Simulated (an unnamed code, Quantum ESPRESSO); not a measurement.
# Complex bands of AlP, zinc blende type, lattice constant set to 5.234 Å, part 3 of 3

How good a tunnel barrier is AlP, zinc blende type, lattice constant set to 5.234 Å?

Quantum ESPRESSO 7.5; plane-wave DFT, PBE, SG15 norm-conserving pseudopotentials; cross-check by the unnamed code with PAW datasets.

So far. Step 2 (SCF with pw.x): The run needed 10 iterations to bring the estimated error under 1e-09 Ry.

The structure was built from a prototype and need not be the compound's stable phase.

## Step 4: Complex band structure, with nz1 = 3

Level of this step: complex band structure by pwcond; plane-wave DFT, PBE, SG15 norm-conserving pseudopotentials (Quantum ESPRESSO).

How much does a setting matter? One run is repeated with a change.

File cbs.w.in:

```
&inputcond
  outdir = './out'
  prefixl = 'scf'
  band_file = 'cbs.w'
  ikind = 0
  ewind = 4.0
  epsproj = 1e-05
  nz1 = 3
  energy0 = 4.48
  denergy = -0.16
/
4
  0.00000000 0.00000000 1.00000000
  0.50000000 0.00000000 1.00000000
  0.50000000 0.50000000 1.00000000
  0.25000000 0.00000000 1.00000000
41
```

Run with:

```sh
$ OMP_NUM_THREADS=1 mpirun -n 2 pwcond.x -in cbs.w.in > cbs.w.out
```

Numbers of over 12 decimals in the logs are rounded to 6 here.

The log of the run:

```text
[banner, memory and clock lines left out]
Program PWCOND v.7.5 starts
[citation notice left out]

[...]
./out/scf.save/

     IMPORTANT: XC functional enforced from input :
     Exchange-correlation= PBE
                           (   1   4   3   4   0   0   0)
     Any further DFT definition will be discarded
     Please, verify this is what you really want

     Reading collected, re-writing distributed wavefunctions

===== INPUT FILE containing the left lead =====

     GEOMETRY:

     lattice parameter (alat)  =       6.9939  a.u.
     the volume                =     483.8021 (a.u.)^3
     the cross section         =      48.9142 (a.u.)^2
     l of the unit cell        =       1.4142 (alat)
     number of atoms/cell      =            4
     number of atomic types    =            2

     crystal axes: (cart. coord. in units of alat)
               a(1) = (  1.0000  0.0000  0.0000 )
               a(2) = (  0.0000  1.0000  0.0000 )
               a(3) = (  0.0000  0.0000  1.4142 )

   Cartesian axes

     site n.     atom                  positions (alat units)
          1        Al     tau(  1)=(  0.0000  0.0000  1.4142  )
          2        P      tau(  2)=(  0.5000  0.0000  0.3536  )
          3        Al     tau(  3)=(  0.5000  0.5000  0.7071  )
          4        P      tau(  4)=(  0.0000  0.5000  1.0607  )

     nr1s                      =           36
     nr2s                      =           36
     nr3s                      =           50
     nr1sx                     =           36
     nr2sx                     =           36
     nr3sx                     =           50
     nr1                       =           36
     nr2                       =           36
     nr3                       =           50
     nr1x                      =           36
     nr2x                      =           36
     nr3x                      =           50

 _______________________________
  Radii of nonlocal spheres:

     type       ibeta     ang. mom.          radius (alat units)
       Al         1         0                    0.1773
       Al         2         0                    0.1716
       Al         3         1                    0.3217
       Al         4         1                    0.3331
       P          1         0                    0.3474
       P          2         0                    0.3560
       P          3         1                    0.2459
       P          4         1                    0.2388
----- General information -----

----- Complex band structure calculation -----

     nrx                       =           36
     nry                       =           36
     nz1                       =            3

     energy0               =         4.5E+00
     denergy               =        -1.6E-01
     nenergy               =         41
     ecut2d                =         6.0E+01
     ewind                 =         4.0E+00
     epsproj               =         1.0E-05

     number of k_|| points=    4
                       cryst. coord.
        k(    1) = (   0.0000000   0.0000000), wk =   0.2500000
        k(    2) = (   0.5000000   0.0000000), wk =   0.2500000
        k(    3) = (   0.5000000   0.5000000), wk =   0.2500000
        k(    4) = (   0.2500000   0.0000000), wk =   0.2500000
----- Information about left lead -----

     nocros                   =           10
     noins                    =           22
     norb                     =           42
     norbf                    =           42
     nrz                      =           50

      iorb      type   ibeta   ang. mom.   m       position (alat)
        1        2       2        0        1   taunew(   1)=(  0.0000  0.5000 -0.3536)
        2        1       1        0        1   taunew(   2)=(  0.0000  0.0000  0.0000)
[...]
42        2       2        0        1   taunew(  42)=(  0.5000  0.0000  1.7678)
    k slab    z(k)  z(k+1)     crossing(iorb=1,norb)
    1   0.0000 0.0283 0.0283   111111111110000000000000000000000000000000
    2   0.0283 0.0566 0.0283   011111111110000000000000000000000000000000
[...]
50   1.3859 1.4142 0.0283   000000000000000000000000010000001111111111
 ngper, shell number =          241          35
 ngper, n2d =          241         241
---  E-Ef =    4.4800000  k =    0.0000000   0.0000000
---  ie =          1  ik =          1
 Nchannels of the left tip =            3
 Right moving states:
   k1(2pi/a)   k2(2pi/a)   E-Ef (eV)
   0.0635350   0.0000000   4.4800000
  -0.1491221   0.0000000   4.4800000
  -0.4573937  -0.0000000   4.4800000
 Left moving states:
   k1(2pi/a)   k2(2pi/a)   E-Ef (eV)
  -0.0635350   0.0000000   4.4800000
   0.1491221   0.0000000   4.4800000
   0.4573937   0.0000000   4.4800000

---  E-Ef =    4.3200000  k =    0.0000000   0.0000000
---  ie =          2  ik =          1
 Nchannels of the left tip =            2
 Right moving states:
   k1(2pi/a)   k2(2pi/a)   E-Ef (eV)
  -0.1941488   0.0000000   4.3200000
  -0.4783280   0.0000000   4.3200000
 Left moving states:
   k1(2pi/a)   k2(2pi/a)   E-Ef (eV)
   0.1941487   0.0000000   4.3200000
   0.4783280   0.0000000   4.3200000
[... further energies and points left out ...]
---  E-Ef =   -1.7600000  k =    0.2500000   0.0000000
---  ie =         40  ik =          4
 Nchannels of the left tip =            2
 Right moving states:
   k1(2pi/a)   k2(2pi/a)   E-Ef (eV)
   0.2471843  -0.0000000  -1.7600000
   0.4342866  -0.0000000  -1.7600000
 Left moving states:
   k1(2pi/a)   k2(2pi/a)   E-Ef (eV)
  -0.2471843  -0.0000000  -1.7600000
  -0.4342866  -0.0000000  -1.7600000

---  E-Ef =   -1.9200000  k =    0.2500000   0.0000000
---  ie =         41  ik =          4
 Nchannels of the left tip =            2
 Right moving states:
   k1(2pi/a)   k2(2pi/a)   E-Ef (eV)
   0.1130326  -0.0000000  -1.9200000
   0.4109027  -0.0000000  -1.9200000
 Left moving states:
   k1(2pi/a)   k2(2pi/a)   E-Ef (eV)
  -0.1130326  -0.0000000  -1.9200000
  -0.4109028  -0.0000000  -1.9200000

[...]
```

The changed values were drawn from a wide range, not chosen for quality; the comparison shows what they did here together.

Beside the run it was changed from:

```tsv
quantity	this run	unchanged run	difference
peak of the smallest κ at the zone centre (Å⁻¹)	0.214	0.214	0
peak of the smallest κ at (1/2, 0) (Å⁻¹)	0.254	0.254	0
```

The physical values in this table stay within 0.05 %.

## Step 5: Cross-check with the unnamed code

As a check, the same structure is run in the unnamed code.

Level of this step: plane-wave DFT, PBE, unnamed-code PAW (unnamed code).

File input.yaml:

```yaml
crystal:
  lattice:
    - [3.7009968927, 0.0, 0.0]
    - [0.0, 3.7009968927, 0.0]
    - [0.0, 0.0, 5.234]
  atoms:
    - { symbol: Al, position: [0.0, 0.0, 0.0] }
    - { symbol: P, position: [0.5, 0.0, 0.25] }
    - { symbol: Al, position: [0.5, 0.5, 0.5] }
    - { symbol: P, position: [0.0, 0.5, 0.75] }
kpoints:
  mp_grid: { grid: [6, 6, 6] }
hamiltonian:
  xc: pbe
scf:
  occupations: { method: fixed }
  convergence: { dr2_threshold: 1.0e-09 }
output:
  transmission:
    leads: [[0, 0]]
    kpoints: [[0, 0], [0.5, 0], [0.5, 0.5], [0.25, 0]]
    e_range: [-1.92, 4.48]
    de: 0.16
```

Run with:

```sh
$ dft run input.yaml --threads 2 --pin off --max-ram 4096MiB --backend cpu --events-out ev --progress --plain --runs-dir out
```

The log of the run:

```text
Engine: dft, aarch64-unknown-linux-gnu
Pseudopotentials: kind: paw
Pseudopotential: Al, paw, valence charge 3, recommended cutoff 420 eV (normal), Al.paw
Pseudopotential: P, paw, valence charge 5, recommended cutoff 420 eV (normal), P.paw
Functional definition: PBE
  parameter kappa = 0.804
  parameter beta = 0.066725
  exchange = pbe_x(kappa = kappa, mu = beta*pi^2/3)
  correlation = pbe_c(beta = beta)
Crystal: 4 atoms, lattice volume = 71.692 Å³
Basis set: ecut = 420 eV, 1417 PW (Γ)
Bands: 12, of which v1, the nominal top of the filled ones, is band 8 counted from 1 (7 counted from 0)
Symmetry: 16 space group operations
Space group: F-43m (ITA 216), of the structure as read, at distance tolerance 4.2e-5 Å
k-points: 40 of 216 (time reversal used)
Non-local potential: Al, projectors of the file, l = 0: 2, l = 1: 2, l = 2: 1
Non-local potential: P, projectors of the file, l = 0: 2, l = 1: 2, l = 2: 2
PAW form: soft (Blöchl's): semilocal exchange-correlation on the pseudo side does not see the compensation charge
PAW one-centre angular grid: Al, 110 points (default); XC on 64 Gauss nodes
PAW one-centre angular grid: P, 110 points (default); XC on 64 Gauss nodes
Initial density: superposition of atomic densities (neutral atoms: chi_scale 0, normalization atom), corrected by the library's trained network
Initial wavefunctions: pseudopotential atomic-orbital guess
Functional: x = pbe(κ = 0.804, μ = 0.219515), c = pbe(β = 0.066725)
SCF iter   1: F=—  HF=-2588.319930 eV  |F-HF|=—  |Δ(HF+E_count)|=         —  Δρ=8.84e-4  dr2=6.29e-4  ethr=1.77e-3  ⟨swp⟩=5.1  Hψ=2949  notcnv=0  defer=74
preconditioner: auto → none  [insulator: Δε(μ)=1.291 eV  Ē_g=8.978 eV  n_scr=14 (ndim 8)  ℏωp=17.5 eV  f_vac=0.000  ε∞_Penn≈4.8]
SCF iter   2: F=—  HF=-2588.319726 eV  |F-HF|=—  |Δ(HF+E_count)|=   2.03e-4  Δρ=3.41e-4  dr2=3.13e-5  ethr=3.93e-6  ⟨swp⟩=3.0  Hψ=1293  notcnv=0  defer=80
SCF iter   3: F=—  HF=-2588.319816 eV  |F-HF|=—  |Δ(HF+E_count)|=   8.99e-5  Δρ=1.29e-4  dr2=5.23e-6  ethr=1.96e-7  ⟨swp⟩=2.7  Hψ=858  notcnv=0  defer=77
SCF iter   4: F=—  HF=-2588.319830 eV  |F-HF|=—  |Δ(HF+E_count)|=   1.36e-5  Δρ=7.25e-6  dr2=1.95e-8  ethr=3.27e-8  ⟨swp⟩=2.0  Hψ=800  notcnv=0  defer=66
SCF iter   5: F=—  HF=-2588.319831 eV  |F-HF|=—  |Δ(HF+E_count)|=   1.07e-6  Δρ=8.78e-7  dr2=2.81e-10  ethr=1.22e-10  ⟨swp⟩=2.0  Hψ=800  notcnv=0  defer=62
SCF iter   6: F=-2588.319831 eV  HF=-2588.319831 eV  |F-HF|=5.46e-12  |Δ(HF+E_count)|=  3.94e-10  Δρ=1.61e-7  dr2=9.52e-12  ethr=1.76e-12  ⟨swp⟩=5.1  Hψ=2989  notcnv=0
SCF 1 converged in 6 iterations: F = -2588.319831 eV  dr2 = 9.52e-12
  greatest PAW one-centre occupation: 0.786 electrons in one spin orbital (limit 2), on the P atom at site 3 (counted from 0), in its partial waves of l = 0
transmission: 8 of 32 steps passed
transmission: 16 of 32 steps passed
transmission: 24 of 32 steps passed
transmission: 32 of 32 steps passed
SCF converged after 6 iterations
Free energy (F): -2588.319831 eV
Harris-Foulkes:  -2588.319831 eV  (|F-HF|=5.46e-12)
Internal energy: -2588.319831 eV  (E = F + TS)
E sigma→0 (E₀):  -2588.319831 eV
Fermi energy:    6.343246 eV
--- Per-component energies (eV) ---
  E_band       = 25.286304
  E_kinetic    = 196.696123
  E_local      = -145.756056  (includes V_loc(G=0)·N_el)
  E_nonlocal   = 92.105893
  E_hartree    = 45.362468
  E_xc         = -206.751183
  E_vxc        = -184.850420  (∫ρ·V_xc dr)
  E_paw        = -2074.921476  (= ΣΔE_a)
  E_vpaw       = -23.634158  (= ΣTr[D̂ρ^β])
  E_aug_tail   = 0.000001  (compensation charges beyond the density's cutoff)
  E_ewald      = -495.055601
  E_smearing   = -0.000000  (= −TS)
  E_closure    = -0.000000  (closes the sum)
  Σ components = -2588.319831   (vs F -2588.319831, Δ=0.00e0)
--- Band table (eV; the first three rows and the last of 40) ---
  k-point 0: bands = [... 4 lower, 3.9733, 6.3431, 6.3432, 6.3432, 7.6417, 8.7423, 10.7605, 11.0751]
  k-point 1: bands = [... 4 lower, 4.0789, 5.7987, 6.0744, 6.0744, 7.8544, 8.9129, 10.7525, 11.3332]
  k-point 2: bands = [... 4 lower, 4.3888, 4.6574, 5.4883, 5.4883, 8.4364, 9.4648, 10.0326, 11.6689]
  k-point 39: bands = [... 4 lower, 2.6696, 2.6696, 3.0915, 3.0915, 10.6659, 10.6659, 12.5452, 12.5452]
--- Transmission ---
  basis      : 121 plane waves across, 8 finite elements along
  points     : 4, as listed
  energies   : 41 from -1.920000 to 4.480000 eV about the Fermi level, 0.160000 eV apart; the leads are filled to 0.649241 eV, and channels, transmission and decay are at 0.640000 eV
  crystal 0  : P2Al2, at the sites [0, 0], period 5.2340 Å: whole cells are its period
    offset         : up to 0.0000 Å between an atom of the period and one for which it stands
    channels       : 0.000000e0 a spin
    conductance    : none, the energies end too early or step too widely for 300 K: set another output.transmission.e_range or a lower de, or, where they end at an eighth of basis.ecutwfc, a higher one
    slowest decay  : 0.1847 /Å at (0.0000, 0.0000)
```

The job ended after 34 s (2 threads; peak memory 0.35 GiB).

This step gave:

* free energy: -2588.3198 eV
* gap by band count: 1.298 eV
* symmetry operations: 16
* slowest decay at the grid energy nearest mid-gap: 0.1847 Å⁻¹
* peak of the smallest κ at the zone centre: 0.2151 Å⁻¹
* peak of the smallest κ at (1/2, 0): 0.2539 Å⁻¹
* peak of the smallest κ at (1/4, 0): 0.2751 Å⁻¹
* valence top, on the run's zero: 6.343 eV

K across = (0, 0) in the cell's reciprocal vectors; values within 0.0025 1/Å of each other count once, columns are sorted by size at each energy, a dash where no further value was kept. Im kz of the slowest decaying states against energy, zero at the highest filled level of the SCF mesh:

```tsv
energy (eV)	decay 1 (Å⁻¹)	decay 2 (Å⁻¹)	decay 3 (Å⁻¹)
-1.92	0.748	1.08	-
-1.76	0.728	1.06	-
-1.60	0.708	1.04	-
-1.44	0.688	1.02	-
-1.28	0.667	0.997	-
-1.12	0.646	0.975	-
-0.96	0.624	0.952	-
-0.64	0.578	0.905	-
-0.48	0.554	0.881	-
-0.32	0.529	0.855	-
-0.16	0.503	0.829	-
0.00	0.00219	0.475	-
0.16	0.0991	0.142	0.446
0.32	0.137	0.196	0.414
0.48	0.164	0.232	0.380
0.64	0.185	0.261	0.342
0.80	0.201	0.283	0.299
0.96	0.215	0.247	0.300
1.12	0.180	0.226	0.314
1.44	0.242	0.334	0.497
1.60	0.248	0.341	0.452
1.76	0.252	0.346	0.402
1.92	0.254	0.346	0.349
2.08	0.255	0.280	0.350
2.24	0.196	0.255	0.350
2.40	0.254	0.348	1.34
2.56	0.251	0.344	1.33
2.72	0.247	0.339	1.31
2.88	0.241	0.333	1.29
3.04	0.234	0.325	1.28
3.20	0.226	0.316	1.26
3.52	0.203	0.292	1.22
3.68	0.188	0.276	1.21
3.84	0.170	0.259	1.19
4.00	0.148	0.238	1.17
4.16	0.119	0.214	1.15
4.32	0.0749	0.184	1.13
4.48	0.146	1.11	1.32
```

K across = (0, 0) in the cell's reciprocal vectors. Table of Re kz of states that move upwards by energy, zero at the highest filled level of the SCF mesh:

```tsv
energy (eV)	channel 1 (Å⁻¹)	channel 2 (Å⁻¹)	channel 3 (Å⁻¹)
-1.92	-0.437	0.417	0.417
-1.76	-0.412	0.488	0.488
-1.44	-0.591	-0.591	-0.360
-1.28	-0.537	-0.537	-0.334
-0.96	-0.433	-0.433	-0.279
-0.80	-0.383	-0.383	-0.250
-0.64	-0.332	-0.332	-0.219
-0.32	-0.220	-0.220	-0.149
-0.16	-0.151	-0.151	-0.103
0.00	-	-	-
0.32	-	-	-
0.48	-	-	-
0.80	-	-	-
0.96	-	-	-
1.12	-	-	-
1.44	0.163	-	-
1.60	0.239	-	-
1.76	0.299	-	-
2.08	0.397	-	-
2.24	0.440	-	-
2.56	0.194	0.523	-
2.72	0.272	0.563	-
2.88	-0.598	0.330	-
3.20	-0.520	0.420	-
3.36	-0.481	0.457	-
3.52	-0.442	0.490	-
3.84	-0.362	0.55	-
4.00	-0.321	0.577	-
4.32	-0.571	-0.229	-
4.48	-0.546	-0.174	0.0620
```

K across = (1/2, 0) in the cell's reciprocal vectors; values within 0.0025 1/Å of each other count once, columns are sorted by size at each energy, a dash where no further value was kept. Table of Im kz of the slowest decaying states by energy, zero at the highest filled level of the SCF mesh:

```tsv
energy (eV)	decay 1 (Å⁻¹)	decay 2 (Å⁻¹)	decay 3 (Å⁻¹)
-1.92	0.809	1.22	-
-1.76	0.763	1.20	-
-1.44	0.647	1.16	-
-1.28	0.566	1.15	-
-0.96	0.194	1.11	-
-0.80	0.0467	0.209	1.09
-0.64	0.108	0.413	1.07
-0.32	0.167	0.542	1.03
-0.16	0.187	0.574	1.01
0.00	0.203	0.595	0.995
0.32	0.227	0.620	0.954
0.48	0.235	0.627	0.933
0.80	0.247	0.632	0.889
0.96	0.251	0.631	0.867
1.12	0.253	0.628	0.844
1.44	0.253	0.618	0.796
1.60	0.251	0.611	0.771
1.76	0.247	0.602	0.745
2.08	0.234	0.582	0.692
2.24	0.225	0.570	0.663
2.56	0.199	0.543	0.602
2.72	0.181	0.528	0.569
2.88	0.159	0.511	0.533
3.20	0.0799	0.451	0.474
3.36	0.403	0.453	-
3.52	0.344	0.430	-
3.84	0.132	0.378	-
4.00	0.0727	0.348	-
4.32	0.138	0.275	-
4.48	0.129	0.229	-
```

K across = (1/2, 1/2) in the cell's reciprocal vectors; values within 0.0025 1/Å of each other count once, columns are sorted by size at each energy, a dash where no further value was kept. Im kz of the slowest decaying states against energy, zero at the highest filled level of the SCF mesh:

```tsv
energy (eV)	decay 1 (Å⁻¹)	decay 2 (Å⁻¹)
-1.92	0.196	0.201
-1.76	0.221	-
-1.44	0.250	0.256
-1.28	0.258	0.269
-0.96	0.266	0.286
-0.80	0.267	0.292
-0.64	0.266	0.296
-0.32	0.258	0.299
-0.16	0.251	0.299
0.00	0.243	0.297
0.32	0.220	0.291
0.48	0.205	0.285
0.80	0.165	0.271
0.96	0.139	0.261
1.12	0.102	0.251
1.44	0.224	-
1.60	0.207	-
1.76	0.188	-
2.08	0.136	-
2.24	0.0974	-
2.56	-	-
2.72	-	-
2.88	-	-
3.20	-	-
3.36	-	-
3.52	-	-
3.84	-	-
4.00	-	-
4.32	-	-
4.48	0.0586	-
```

K across = (1/4, 0) in the cell's reciprocal vectors; values within 0.0025 1/Å of each other count once, columns are sorted by size at each energy, a dash where no further value was kept. Table of Im kz of the slowest decaying states by energy, zero at the highest filled level of the SCF mesh:

```tsv
energy (eV)	decay 1 (Å⁻¹)	decay 2 (Å⁻¹)	decay 3 (Å⁻¹)
-1.92	0.0969	0.965	1.37
-1.76	0.104	0.945	1.35
-1.60	0.103	0.924	1.34
-1.44	0.0921	0.904	1.32
-1.28	0.0670	0.882	1.30
-1.12	0.861	1.28	1.40
-0.96	0.839	1.26	1.39
-0.64	0.794	1.22	1.35
-0.48	0.00979	0.771	1.20
-0.32	0.108	0.747	1.18
-0.16	0.149	0.723	1.16
0.00	0.178	0.180	0.698
0.16	0.200	0.255	0.672
0.32	0.218	0.308	0.646
0.48	0.232	0.349	0.618
0.64	0.244	0.383	0.590
0.80	0.254	0.412	0.560
0.96	0.261	0.437	0.529
1.12	0.267	0.460	0.496
1.44	0.274	0.423	0.498
1.60	0.275	0.382	0.515
1.76	0.275	0.335	0.532
1.92	0.273	0.281	0.549
2.08	0.214	0.270	0.568
2.24	0.109	0.265	0.591
2.40	0.259	0.640	0.681
2.56	0.251	0.649	0.944
2.72	0.242	0.636	0.918
2.88	0.230	0.622	0.891
3.04	0.215	0.607	0.863
3.20	0.197	0.591	0.834
3.52	0.145	0.555	0.772
3.68	0.0988	0.535	0.738
3.84	0.514	0.703	0.945
4.00	0.0787	0.491	0.666
4.16	0.106	0.466	0.626
4.32	0.117	0.439	0.583
4.48	0.118	0.409	0.536
```

## Step 6: By hand

T falls as exp(−2κd). With κ = 0.185 1/Å, 10 Å of barrier pass exp(−2 × 0.185 × 10) = 0.025 of that channel, interfaces aside.

## Step 7: What came out

| Property | Result |
| --- | --- |
| gap on the SCF mesh | 1.30 eV |
| smallest κ at mid-gap among the four k points, at the zone centre | 0.185 Å⁻¹ |
| peak of the smallest κ in the stop band at the zone centre | 0.214 Å⁻¹ |
| peak of the smallest κ in the stop band at (1/2, 0) | 0.254 Å⁻¹ |
| peak of the smallest κ in the stop band at (1/4, 0) | 0.275 Å⁻¹ |
| energy of the peak at the zone centre, over the highest filled level | 0.96 eV |
| peak at the zone centre by the unnamed code | 0.215 Å⁻¹ |

What this shows: With a gap of 1.30 eV on the mesh, the smallest κ at mid-gap among the four k points, at the zone centre is 0.185 Å⁻¹ (PBE, SG15 norm-conserving). For a barrier with the Fermi level at mid-gap the slowest state found, at the zone centre, loses a factor of ten in probability every 6.2 Å or so. Stop bands away from the zone centre are mostly wider than the gap, so their peaks can lie above the conduction bottom. At the zone centre pwcond's peak is 0.214 and the unnamed code's 0.215 1/Å, 0 % apart. The cell is the a/√2 one, turned by 45°, with two primitive cells, so X along [001] folds onto kz = 0. A semilocal gap is too small, often by a third to a half and by more in narrow-gap crystals, so real barriers decay faster.

[Logs are printed without paths, hosts, clocks, repeated set-up lines and the standing remarks that a program may print on its own settings, such as how far it seeks lower states.]

[Hosts, paths, dates, database ids (printed as entryN), source tags and the programs' standing remarks are cut or masked in the printed files.]

[Maps of the electrostatic potential energy from the unnamed code leave out the sawtooth potential of an applied field or a dipole correction, so their vacuum need not be flat; planar profiles and work functions include it.]
